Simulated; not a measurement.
# Br on Pt(111): change of the work function

Wanted: Δφ(θ) for Br/Pt(111), starting from the fcc site.

Calculated with an electronic-structure code; plane-wave DFT, PBE, built-in PAW.

## 1. Starting point

The cell holds 4 atoms: 4 Pt. Its edges and angles: a = 2.772 Å, b = 2.772 Å, c = 24.790 Å, α = 90.0°, β = 90.0°, γ = 60.0°. Vacuum lies along c.

## 2. The clean slab

The bare slab comes first, as the zero from which every change is counted. The two lowest layers are held at bulk places and the upper ones relax. The dipole correction removes the false field that a one-sided slab makes across the periodic vacuum, so each face gets a flat vacuum level of its own.

File input.yaml:

```yaml
crystal:
  lattice:
    - [2.7718585823, 0.0, 0.0]
    - [1.3859292911, 2.4004999479, 0.0]
    - [0.0, 0.0, 24.7896391657]
  atoms:
    - { symbol: Pt, position: [0.0, 0.0, 0.3630549013] }
    - { symbol: Pt, position: [0.3333333333, 0.3333333333, 0.4543516338] }
    - { symbol: Pt, position: [0.6666666667, 0.6666666667, 0.5456483662] }
    - { symbol: Pt, position: [0.0, 0.0, 0.6369450987] }
kpoints:
  mp_grid: { grid: [12, 12, 1] }
hamiltonian:
  xc: pbe
scf:
  occupations: { method: fermi_dirac, width: 0.1 }
  convergence: { dr2_threshold: 1.0e-08 }
efield:
  axis: 3
  dipole_correction: true
  ramp_position: 0.97
  ramp_width: 0.06
relax:
  f_tol: 0.02
  max_steps: 60
  constraints: [{ sites: [0, 1] }]
output:
  write_potential: true
  write_density: true
  volumetric_format: npy
```

Command:

```console
$ dft run input.yaml --threads 4 --pin off --max-ram 6144MiB --backend cpu --events-out ev --progress --plain --runs-dir out
```

Numbers of over 12 decimals in the logs are rounded to 6 here.

Log:

```text
Engine: dft, aarch64-unknown-linux-gnu
Pseudopotentials: kind: paw
Pseudopotential: Pt, paw, valence charge 18, recommended cutoff 420 eV (normal), Pt.paw
Functional definition: PBE
  parameter kappa = 0.804
  parameter beta = 0.066725
  exchange = pbe_x(kappa = kappa, mu = beta*pi^2/3)
  correlation = pbe_c(beta = beta)
Crystal: 4 atoms, lattice volume = 164.946 Å³
Basis set: ecut = 420 eV, 3263 PW (Γ), exchange–correlation on 40×40×360 points (8 copies of the dense FFT grid, shifted against one another)
Bands: 44, of which v1, the nominal top of the filled ones, is band 36 counted from 1 (35 counted from 0)
Symmetry: 6 space group operations
k-points: 19 of 144 (time reversal used)
Non-local potential: Pt, projectors of the file, l = 0: 3, l = 1: 2, l = 2: 2, l = 3: 1
PAW form: soft (Blöchl's): semilocal exchange-correlation on the pseudo side does not see the compensation charge
PAW one-centre angular grid: Pt, 590 points (default); XC on 64 Gauss nodes
Initial density: superposition of atomic densities (neutral atoms: chi_scale 0, normalization atom), corrected by the library's trained network
Initial wavefunctions: pseudopotential atomic-orbital guess
Functional: x = pbe(κ = 0.804, μ = 0.219515), c = pbe(β = 0.066725)
SCF iter   1: F=—  HF=-50090.991717 eV  |F-HF|=—  |Δ(HF+E_count)|=         —  Δρ=5.75e-3  dr2=3.09e-1  ethr=1.77e-3  p=-0.000 e·Å  D=-7.16e-15 V/Å  ΔV_dip=0.00 eV  dr2_dipole=3.81e-7  V_vac-E_F(+/−)=5.23/5.23 eV  ⟨swp⟩=8.8  Hψ=3876  notcnv=0  defer=3
efield: sawtooth ramp at fractional position 0.9700 (set: `efield.ramp_position`, or a place that a band, a saddle search or an elastic batch's reference lends), width 0.0600; the density the first Hamiltonian is built on has a dipole p = -0.000 e·Å; the dipole correction subtracts the counter field D = -7.16e-15 V/Å, which shifts the + side's vacuum level by +0.00 eV against the − side's; the planar-averaged density in the ramp window peaks in size at 7.4e-6 e/Å³
preconditioner: auto → LDOS  [metal: Δε(μ)=0.021 eV  Ē_g=7.789 eV  σ=0.100 eV  W_gap=0.05  n_scr=18 (ndim 8)  ℏωp=18.3 eV  f_vac=0.582  D(μ)=6.47/eV (n_scr^D=38)  β→1.0]
SCF iter   2: F=—  HF=-50090.990107 eV  |F-HF|=—  |Δ(HF+E_count)|=   1.61e-3  Δρ=3.29e-3  dr2=3.42e-2  ethr=4.29e-4  p=-0.000 e·Å  D=-9.35e-6 V/Å  ΔV_dip=0.00 eV  dr2_dipole=9.86e-8  V_vac-E_F(+/−)=5.71/5.71 eV  ⟨swp⟩=2.5  Hψ=1067  notcnv=0  defer=17
SCF iter   3: F=—  HF=-50090.987451 eV  |F-HF|=—  |Δ(HF+E_count)|=   2.66e-3  Δρ=1.41e-3  dr2=2.98e-2  ethr=4.75e-5  p=0.000 e·Å  D=7.74e-6 V/Å  ΔV_dip=-0.00 eV  dr2_dipole=2.74e-8  V_vac-E_F(+/−)=5.60/5.60 eV  ⟨swp⟩=2.6  Hψ=1528  notcnv=0  defer=17
SCF iter   4: F=—  HF=-50090.985231 eV  |F-HF|=—  |Δ(HF+E_count)|=   2.22e-3  Δρ=6.04e-4  dr2=1.66e-3  ethr=4.14e-5  p=-0.000 e·Å  D=-5.42e-7 V/Å  ΔV_dip=0.00 eV  dr2_dipole=8.19e-11  V_vac-E_F(+/−)=5.69/5.69 eV  ⟨swp⟩=2.1  Hψ=1183  notcnv=0  defer=17
SCF iter   5: F=—  HF=-50090.985131 eV  |F-HF|=—  |Δ(HF+E_count)|=   9.99e-5  Δρ=2.71e-4  dr2=8.45e-5  ethr=2.30e-6  p=-0.000 e·Å  D=-3.79e-7 V/Å  ΔV_dip=0.00 eV  dr2_dipole=9.28e-10  V_vac-E_F(+/−)=5.68/5.68 eV  ⟨swp⟩=2.7  Hψ=1289  notcnv=0  defer=17
SCF iter   6: F=—  HF=-50090.985171 eV  |F-HF|=—  |Δ(HF+E_count)|=   3.93e-5  Δρ=4.16e-5  dr2=6.87e-6  ethr=1.17e-7  p=-0.000 e·Å  D=-3.54e-7 V/Å  ΔV_dip=0.00 eV  dr2_dipole=4.43e-10  V_vac-E_F(+/−)=5.66/5.66 eV  ⟨swp⟩=2.3  Hψ=1282  notcnv=0  defer=17
SCF iter   7: F=—  HF=-50090.985173 eV  |F-HF|=—  |Δ(HF+E_count)|=   2.44e-6  Δρ=1.19e-5  dr2=1.39e-7  ethr=9.55e-9  p=-0.000 e·Å  D=-4.82e-8 V/Å  ΔV_dip=0.00 eV  dr2_dipole=7.88e-11  V_vac-E_F(+/−)=5.66/5.66 eV  ⟨swp⟩=2.1  Hψ=1241  notcnv=0  defer=15
SCF iter   8: F=-50090.985173 eV  HF=-50090.985173 eV  |F-HF|=5.50e-8  |Δ(HF+E_count)|=   2.84e-7  Δρ=3.95e-6  dr2=8.82e-9  ethr=1.39e-11  p=-0.000 e·Å  D=-4.02e-9 V/Å  ΔV_dip=0.00 eV  dr2_dipole=1.66e-11  V_vac-E_F(+/−)=5.66/5.66 eV  ⟨swp⟩=8.5  Hψ=6833  notcnv=0
SCF 1 converged in 8 iterations: F = -50090.985173 eV  dr2 = 8.82e-9
  greatest PAW one-centre occupation: 1.000 electrons in one spin orbital (limit 2), on the Pt atom at site 2 (counted from 0), in its partial waves of l = 0
relax step   1: F+E_penalty+E_count = -50090.98517332 eV  Δ(F+E_penalty+E_count) = +0.000e0 eV  max|allowed force component| = 4.882e-1 eV/Å  Δτ_max = 0.0000 Å  (8 SCF iters, accepted)
Initial density: handed on by an earlier stage of this run
Initial wavefunctions: those handed on with the density
iter 1 solved again at ethr=6.41e-4 eV; its pass at ethr=3.10e-3 eV (dr2=4.62e-1 eV) is discarded
SCF iter   1: F=—  HF=-50091.029102 eV  |F-HF|=—  |Δ(HF+E_count)|=         —  Δρ=1.16e-2  dr2=4.80e-1  ethr=6.41e-4  p=0.000 e·Å  D=2.66e-7 V/Å  ΔV_dip=-0.00 eV  dr2_dipole=1.45e-1  V_vac-E_F(+/−)=5.71/5.71 eV  ⟨swp⟩=1.3  Hψ=3370  notcnv=0  defer=8
efield: sawtooth ramp at fractional position 0.9700 (set: `efield.ramp_position`, or a place that a band, a saddle search or an elastic batch's reference lends), width 0.0600; the density the first Hamiltonian is built on has a dipole p = 0.000 e·Å; the dipole correction subtracts the counter field D = 2.66e-7 V/Å, which shifts the + side's vacuum level by -0.00 eV against the − side's; the planar-averaged density in the ramp window peaks in size at 3.0e-6 e/Å³
preconditioner: auto → LDOS  [metal: Δε(μ)=0.019 eV  Ē_g=7.721 eV  σ=0.100 eV  W_gap=0.05  n_scr=18 (ndim 8)  ℏωp=18.3 eV  f_vac=0.575  D(μ)=6.64/eV (n_scr^D=50)  β→1.0]
SCF iter   2: F=—  HF=-50091.023855 eV  |F-HF|=—  |Δ(HF+E_count)|=   5.25e-3  Δρ=5.67e-3  dr2=1.45e-1  ethr=6.41e-4  p=0.004 e·Å  D=4.87e-3 V/Å  ΔV_dip=-0.12 eV  dr2_dipole=2.41e-2  V_vac-E_F(+/−)=5.55/5.67 eV  ⟨swp⟩=2.2  Hψ=1413  notcnv=0  defer=8
SCF iter   3: F=—  HF=-50091.004025 eV  |F-HF|=—  |Δ(HF+E_count)|=   1.98e-2  Δρ=2.86e-3  dr2=4.20e-2  ethr=2.02e-4  p=-0.007 e·Å  D=-7.20e-3 V/Å  ΔV_dip=0.18 eV  dr2_dipole=8.42e-5  V_vac-E_F(+/−)=5.86/5.68 eV  ⟨swp⟩=2.5  Hψ=1442  notcnv=0  defer=8
SCF iter   4: F=—  HF=-50090.997106 eV  |F-HF|=—  |Δ(HF+E_count)|=   6.92e-3  Δρ=9.64e-4  dr2=2.01e-3  ethr=5.84e-5  p=-0.003 e·Å  D=-3.38e-3 V/Å  ΔV_dip=0.08 eV  dr2_dipole=4.64e-5  V_vac-E_F(+/−)=5.76/5.68 eV  ⟨swp⟩=2.2  Hψ=1278  notcnv=0  defer=9
SCF iter   5: F=—  HF=-50090.996569 eV  |F-HF|=—  |Δ(HF+E_count)|=   5.37e-4  Δρ=2.91e-4  dr2=3.62e-4  ethr=2.79e-6  p=-0.003 e·Å  D=-2.80e-3 V/Å  ΔV_dip=0.07 eV  dr2_dipole=2.93e-5  V_vac-E_F(+/−)=5.74/5.68 eV  ⟨swp⟩=2.4  Hψ=1502  notcnv=0  defer=14
[...]
SCF iter   5: F=—  HF=-50091.007549 eV  |F-HF|=—  |Δ(HF+E_count)|=   1.10e-4  Δρ=1.80e-4  dr2=2.14e-4  ethr=1.16e-6  p=-0.001 e·Å  D=-7.97e-4 V/Å  ΔV_dip=0.02 eV  dr2_dipole=3.83e-6  V_vac-E_F(+/−)=5.69/5.67 eV  ⟨swp⟩=3.1  Hψ=1402  notcnv=0  defer=18
SCF iter   6: F=—  HF=-50091.007549 eV  |F-HF|=—  |Δ(HF+E_count)|=   5.92e-7  Δρ=9.20e-5  dr2=5.87e-5  ethr=2.97e-7  p=-0.001 e·Å  D=-1.00e-3 V/Å  ΔV_dip=0.02 eV  dr2_dipole=6.29e-8  V_vac-E_F(+/−)=5.70/5.67 eV  ⟨swp⟩=1.1  Hψ=836  notcnv=0  defer=18
SCF iter   7: F=—  HF=-50091.007553 eV  |F-HF|=—  |Δ(HF+E_count)|=   3.98e-6  Δρ=3.49e-5  dr2=1.06e-5  ethr=8.15e-8  p=-0.001 e·Å  D=-1.10e-3 V/Å  ΔV_dip=0.03 eV  dr2_dipole=8.91e-8  V_vac-E_F(+/−)=5.70/5.67 eV  ⟨swp⟩=1.2  Hψ=849  notcnv=0  defer=18
SCF iter   8: F=—  HF=-50091.007553 eV  |F-HF|=—  |Δ(HF+E_count)|=  6.48e-10  Δρ=1.21e-5  dr2=9.30e-7  ethr=1.47e-8  p=-0.001 e·Å  D=-1.07e-3 V/Å  ΔV_dip=0.03 eV  dr2_dipole=4.14e-9  V_vac-E_F(+/−)=5.70/5.67 eV  ⟨swp⟩=1.3  Hψ=862  notcnv=0  defer=18
SCF iter   9: F=—  HF=-50091.007565 eV  |F-HF|=—  |Δ(HF+E_count)|=   1.21e-5  Δρ=4.45e-6  dr2=4.81e-8  ethr=1.29e-9  p=-0.001 e·Å  D=-1.05e-3 V/Å  ΔV_dip=0.03 eV  dr2_dipole=1.78e-11  V_vac-E_F(+/−)=5.70/5.67 eV  ⟨swp⟩=2.0  Hψ=1206  notcnv=0  defer=17
SCF iter  10: F=-50091.007565 eV  HF=-50091.007565 eV  |F-HF|=8.45e-9  |Δ(HF+E_count)|=   3.09e-8  Δρ=1.25e-6  dr2=6.43e-9  ethr=1.39e-11  p=-0.001 e·Å  D=-1.05e-3 V/Å  ΔV_dip=0.03 eV  dr2_dipole=6.79e-10  V_vac-E_F(+/−)=5.70/5.67 eV  ⟨swp⟩=10.8  Hψ=6134  notcnv=0
SCF 3 converged in 10 iterations: F = -50091.007565 eV  dr2 = 6.43e-9
relax step   3: F+E_penalty+E_count = -50091.00756550 eV  Δ(F+E_penalty+E_count) = -1.103e-2 eV  max|allowed force component| = 7.115e-2 eV/Å  Δτ_max = 0.0918 Å  (10 SCF iters, accepted)
SCF iter   1: F=—  HF=-50091.008207 eV  |F-HF|=—  |Δ(HF+E_count)|=         —  Δρ=8.74e-4  dr2=5.06e-3  ethr=8.17e-5  p=-0.001 e·Å  D=-1.05e-3 V/Å  ΔV_dip=0.03 eV  dr2_dipole=1.69e-3  V_vac-E_F(+/−)=5.70/5.68 eV  ⟨swp⟩=2.1  Hψ=1462  notcnv=0  defer=18
efield: sawtooth ramp at fractional position 0.9700 (set: `efield.ramp_position`, or a place that a band, a saddle search or an elastic batch's reference lends), width 0.0600; the density the first Hamiltonian is built on has a dipole p = -0.001 e·Å; the dipole correction subtracts the counter field D = -1.05e-3 V/Å, which shifts the + side's vacuum level by +0.03 eV against the − side's; the planar-averaged density in the ramp window peaks in size at 2.0e-6 e/Å³
preconditioner: auto → LDOS  [metal: Δε(μ)=0.023 eV  Ē_g=7.759 eV  σ=0.100 eV  W_gap=0.06  n_scr=18 (ndim 8)  ℏωp=18.3 eV  f_vac=0.578  D(μ)=6.69/eV (n_scr^D=50)  β→1.0]
SCF iter   2: F=—  HF=-50091.008118 eV  |F-HF|=—  |Δ(HF+E_count)|=   8.90e-5  Δρ=3.88e-4  dr2=1.13e-3  ethr=7.03e-6  p=-0.001 e·Å  D=-6.34e-4 V/Å  ΔV_dip=0.02 eV  dr2_dipole=3.13e-4  V_vac-E_F(+/−)=5.69/5.67 eV  ⟨swp⟩=2.1  Hψ=1263  notcnv=0  defer=18
SCF iter   3: F=—  HF=-50091.008031 eV  |F-HF|=—  |Δ(HF+E_count)|=   8.73e-5  Δρ=2.54e-4  dr2=3.19e-4  ethr=1.57e-6  p=-0.002 e·Å  D=-1.78e-3 V/Å  ΔV_dip=0.04 eV  dr2_dipole=1.14e-6  V_vac-E_F(+/−)=5.72/5.67 eV  ⟨swp⟩=2.1  Hψ=1334  notcnv=0  defer=18
SCF iter   4: F=—  HF=-50091.007980 eV  |F-HF|=—  |Δ(HF+E_count)|=   5.11e-5  Δρ=5.52e-5  dr2=1.73e-5  ethr=4.43e-7  p=-0.001 e·Å  D=-1.25e-3 V/Å  ΔV_dip=0.03 eV  dr2_dipole=8.32e-7  V_vac-E_F(+/−)=5.70/5.67 eV  ⟨swp⟩=2.6  Hψ=1384  notcnv=0  defer=18
SCF iter   5: F=—  HF=-50091.007963 eV  |F-HF|=—  |Δ(HF+E_count)|=   1.72e-5  Δρ=2.60e-5  dr2=4.55e-6  ethr=2.40e-8  p=-0.001 e·Å  D=-1.28e-3 V/Å  ΔV_dip=0.03 eV  dr2_dipole=1.21e-7  V_vac-E_F(+/−)=5.70/5.67 eV  ⟨swp⟩=2.7  Hψ=1356  notcnv=0  defer=18
SCF iter   6: F=—  HF=-50091.007983 eV  |F-HF|=—  |Δ(HF+E_count)|=   2.01e-5  Δρ=1.36e-5  dr2=1.33e-6  ethr=6.32e-9  p=-0.001 e·Å  D=-1.27e-3 V/Å  ΔV_dip=0.03 eV  dr2_dipole=2.87e-9  V_vac-E_F(+/−)=5.70/5.67 eV  ⟨swp⟩=1.2  Hψ=826  notcnv=0  defer=18
SCF iter   7: F=—  HF=-50091.007983 eV  |F-HF|=—  |Δ(HF+E_count)|=   1.03e-7  Δρ=5.23e-6  dr2=2.29e-7  ethr=1.84e-9  p=-0.001 e·Å  D=-1.26e-3 V/Å  ΔV_dip=0.03 eV  dr2_dipole=3.63e-9  V_vac-E_F(+/−)=5.70/5.67 eV  ⟨swp⟩=1.2  Hψ=830  notcnv=0  defer=18
SCF iter   8: F=—  HF=-50091.007983 eV  |F-HF|=—  |Δ(HF+E_count)|=   2.14e-8  Δρ=1.98e-6  dr2=1.76e-8  ethr=3.18e-10  p=-0.001 e·Å  D=-1.27e-3 V/Å  ΔV_dip=0.03 eV  dr2_dipole=2.54e-10  V_vac-E_F(+/−)=5.70/5.67 eV  ⟨swp⟩=1.3  Hψ=909  notcnv=0  defer=18
SCF iter   9: F=-50091.007983 eV  HF=-50091.007983 eV  |F-HF|=3.31e-9  |Δ(HF+E_count)|=   1.66e-8  Δρ=5.77e-7  dr2=7.83e-10  ethr=1.39e-11  p=-0.001 e·Å  D=-1.27e-3 V/Å  ΔV_dip=0.03 eV  dr2_dipole=2.51e-12  V_vac-E_F(+/−)=5.70/5.67 eV  ⟨swp⟩=9.9  Hψ=5733  notcnv=0
SCF 4 converged in 9 iterations: F = -50091.007983 eV  dr2 = 7.83e-10
relax step   4: F+E_penalty+E_count = -50091.00798290 eV  Δ(F+E_penalty+E_count) = -4.174e-4 eV  max|allowed force component| = 3.489e-4 eV/Å  Δτ_max = 0.0131 Å  (9 SCF iters, accepted)
NSCF: frozen V_eff on 19 k-points
the band table was solved once a step of the walk had ended and its energy, with any forces and stress, was formed, with the checks that follow a solve (4587 applications of the Hamiltonian). They found nothing against the state; the energy, forces and stress were not computed again (output.eigenvalues in the input reference)
SCF converged after 9 iterations
Free energy (F): -50091.007983 eV
Harris-Foulkes:  -50091.007983 eV  (|F-HF|=3.31e-9)
Internal energy: -50090.790083 eV  (E = F + TS)
E sigma→0 (E₀):  -50090.899033 eV
Entropy (-TS):   -0.217900 eV (-54.475 meV/atom)
Fermi energy:    4.900471 eV
Dipole field:    D = -0.001268 V/Å  (p = -0.001156 e·Å, saw-weighted, corrected)
Work function:   Φ+ = 5.7030 eV   Φ− = 5.6716 eV
Levels:          The Fermi level and band energies are counted from a zero that moves with the ramp; work functions are not
--- Per-component energies (eV) ---
  E_band       = -1818.910559
  E_kinetic    = 2546.761399
  E_local      = -123966.042102  (includes V_loc(G=0)·N_el)
  E_nonlocal   = 800.189997
  E_hartree    = 60581.100929
  E_xc         = -1044.614578
  E_vxc        = -1207.827317  (∫ρ·V_xc dr)
  E_paw        = -37816.082999  (= ΣΔE_a)
  E_vpaw       = -1154.195294  (= ΣTr[D̂ρ^β])
  E_aug_tail   = 0.000812  (compensation charges beyond the density's cutoff)
  E_efield     = 0.000001  (sawtooth field / dipole correction)
  E_vefield    = 0.003640  (∫n·V_field dr)
  E_ewald      = 48807.896459
  E_smearing   = -0.217900  (= −TS)
  E_closure    = -0.000000  (closes the sum)
  Σ components = -50091.007983   (vs F -50091.007983, Δ=0.00e0)
--- Forces (eV/Å), atoms counted from 1 ---
  atom   1  Pt    -0.00000000    -0.00000000    -0.48014122
  atom   2  Pt     0.00000000    -0.00000000     0.47992545
  atom   3  Pt    -0.00000000    -0.00000000     0.00034885
  atom   4  Pt    -0.00000000     0.00000000    -0.00014217
  max |Σ_I F_I| component: 9.09e-6 eV/Å
--- Band table (eV; the first three rows and the last of 19) ---
  k-point 0: bands = [... 32 lower, 3.3721, 3.7295, 3.7295, 4.4538, 4.4538, 4.4677, 4.8736, 4.8736, ... 4 higher]
  k-point 1: bands = [... 32 lower, 3.2564, 3.5694, 3.7370, 3.8498, 4.2372, 4.4477, 4.8839, 5.4119, ... 4 higher]
  k-point 2: bands = [... 32 lower, 3.0456, 3.1540, 3.4980, 3.7132, 4.4250, 4.6025, 4.9064, 6.3631, ... 4 higher]
  k-point 18: bands = [... 32 lower, 4.2535, 4.5924, 4.6084, 4.6216, 9.8513, 9.8824, 9.8903, 10.6257, ... 4 higher]
--- Relaxed structure (4 steps of the walk, 4 accepted, 0 SCFs on fresh bases) ---
  F+E_penalty+E_count = -50091.00798290 eV   max|allowed force component| = 3.489e-4 eV/Å
  atoms:
    - { symbol: Pt, position: [0.0, 0.0, 0.363055] }
    - { symbol: Pt, position: [0.333333, 0.333333, 0.454352] }
    - { symbol: Pt, position: [0.666667, 0.666667, 0.547405] }
    - { symbol: Pt, position: [1.7860744536953496e-18, -8.930372268476717e-19, 0.641619] }
```

Run time: 16 s. Hardware: 4 threads of Arm Neoverse V2, shared host; peak memory 0.46 GiB.

Relaxation path:

```csv
step,energy less that of the first step (eV),largest force component (eV/Å)
1,0.0000,0.4882
2,-0.0114,0.3306
3,-0.0224,0.0711
4,-0.0228,0.0003
```

Forces are held to the 6 operations that the run works with; a distortion that breaks them can't arise in this run.

The atoms that moved most (Å):

```csv
atom,dx,dy,dz,length
Pt4,0.000,0.000,0.116,0.116
Pt3,0.000,0.000,0.044,0.044
```

Final coordinates:

```xyz
4
Lattice="2.7719 0.0000 0.0000 1.3859 2.4005 0.0000 0.0000 0.0000 24.7896" Properties=species:S:1:pos:R:3
Pt    0.0000    0.0000    9.0000
Pt    1.3859    0.8002   11.2632
Pt    2.7719    1.6003   13.5700
Pt    0.0000    0.0000   15.9055
```

Numbers from this step:

```yaml
energy_at_zero_smearing: -50090.8990 eV
work_function_upper_face: 5.703 eV
work_function_lower_face: 5.672 eV
dipole_along_the_normal: -0.001156 e·Å
step_between_the_vacuum_levels: 0.03143 eV
```

Running mean over 2.263 Å of the planar mean; the ramp of the sawtooth is left out. Electron's electrostatic potential energy less the Fermi level against z:

```csv
z (Å),electron's electrostatic potential energy less the Fermi level (eV)
3.5,5.67
4.0,5.67
4.5,5.67
5.0,5.67
5.5,5.66
6.0,5.61
6.5,5.42
7.0,4.60
7.5,1.20
8.0,-4.97
8.5,-9.97
9.0,-11.6
9.5,-11.9
10.0,-12.1
10.5,-12.1
11.0,-12.2
11.5,-12.1
12.0,-11.8
12.5,-11.7
13.0,-11.9
13.5,-12.1
14.0,-11.8
14.5,-11.2
15.0,-11.2
15.5,-11.5
16.0,-11.3
16.5,-9.22
17.0,-3.69
17.5,2.21
18.0,4.90
18.5,5.51
19.0,5.66
19.5,5.69
20.0,5.70
20.5,5.70
21.0,5.70
21.5,5.70
```

The relaxation took 4 steps and lowered the energy by 0.023 eV; the largest force on the free atoms ends at 3.5e-4 eV/Å.

The work function of the upper face is 5.70 eV.

(Continued in part 2 of 3.)

[Logs are printed without paths, hosts, clocks, repeated set-up lines and the standing remarks that a program may print on its own settings, such as how far it seeks lower states.]

[Hosts, paths, dates, database ids (printed as entryN), source tags and the programs' standing remarks are cut or masked in the printed files.]

[Maps of the electrostatic potential energy from the program leave out the sawtooth potential of an applied field or a dipole correction, so their vacuum need not be flat; planar profiles and work functions include it.]
